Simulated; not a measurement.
## Bi2Te3 quintuple layer under bismuthene, AB: gap against applied field, fitted and tested on a withheld row

System: Bi2Te3 quintuple layer under bismuthene, AB, 3 Te and 4 Bi in the cell. Cell as run: a = 4.344, b = 4.344, c = 30.033 Å, angles 90.0, 90.0, 120.0°, 7 atoms. From the study “Stack of Bi2Te3 quintuple layer under bismuthene, shifted by a third of the diagonal in a perpendicular field”.

Method: plane-wave DFT, PBE-D3(BJ), built-in PAW; response to a field along the normal, atoms held. Semilocal functionals give gaps that are too small, and excitons are not included. The field series itself is without spin-orbit coupling.

The smaller of the gaps on the path and on the k-mesh, counted as 0 under 0.03 eV.

The table, with one value held back:

```tsv
applied field (V/Å)	gap (eV)
-0.05	0.2409
0	0.2344
0.05	0.2282
0.1	0.2221
0.2	?
0.3	0.2004
```

**Question.** What gap should the row at applied field = 0.2 V/Å hold? Fit a suitable law to the other rows.

**Law.** A field shifts band edges to first order where they sit on different layers and to second order through mixing, so the gap is fitted as a parabola in the field. In symbols, E_g = c0 + c1 F + c2 F², with gap in eV.

**Fit.** Least squares on 5 rows gives c0 = 0.234412, c1 = -0.1275 and c2 = 0.047065.

```tsv
applied field (V/Å)	computed	fit	computed − fit
-0.05	0.2409	0.24090	0.00000
0	0.2344	0.23441	-0.00001
0.05	0.2282	0.22815	0.00005
0.1	0.2221	0.22213	-0.00003
0.3	0.2004	0.20040	0.00000
```

The linear term is -0.128 eV per V/Å and the quadratic one 0.0471 eV per (V/Å)².

**Prediction.** At applied field = 0.2 V/Å the law predicts 0.21079 eV. The computed value is 0.2108 eV, within one unit of its last digit of the prediction. The row lies between fitted rows, so this is an interpolation. The miss is of the size of the rounding of the printed values.

Measured cost of this study's runs, whether or not they are used above (PBE-D3(BJ), Bi4Te3, 7 atoms, k-mesh 12×12×1, cutoff 420 eV), all on 8 threads of Arm Neoverse N1, shared host:

| run | runs | wall time |
| --- | --- | --- |
| SCF, bands and DOS | 2 | 54 to 58 s each |
| SCF and bands | 4 | 47 to 51 s each |

[Logs are printed without paths, hosts, clocks, repeated set-up lines and the standing remarks that a program may print on its own settings, such as how far it seeks lower states.]

[Hosts, paths, dates, database ids (printed as entryN), source tags and the programs' standing remarks are cut or masked in the printed files.]

[Maps of the electrostatic potential energy from the program leave out the sawtooth potential of an applied field or a dipole correction, so their vacuum need not be flat; planar profiles and work functions include it.]
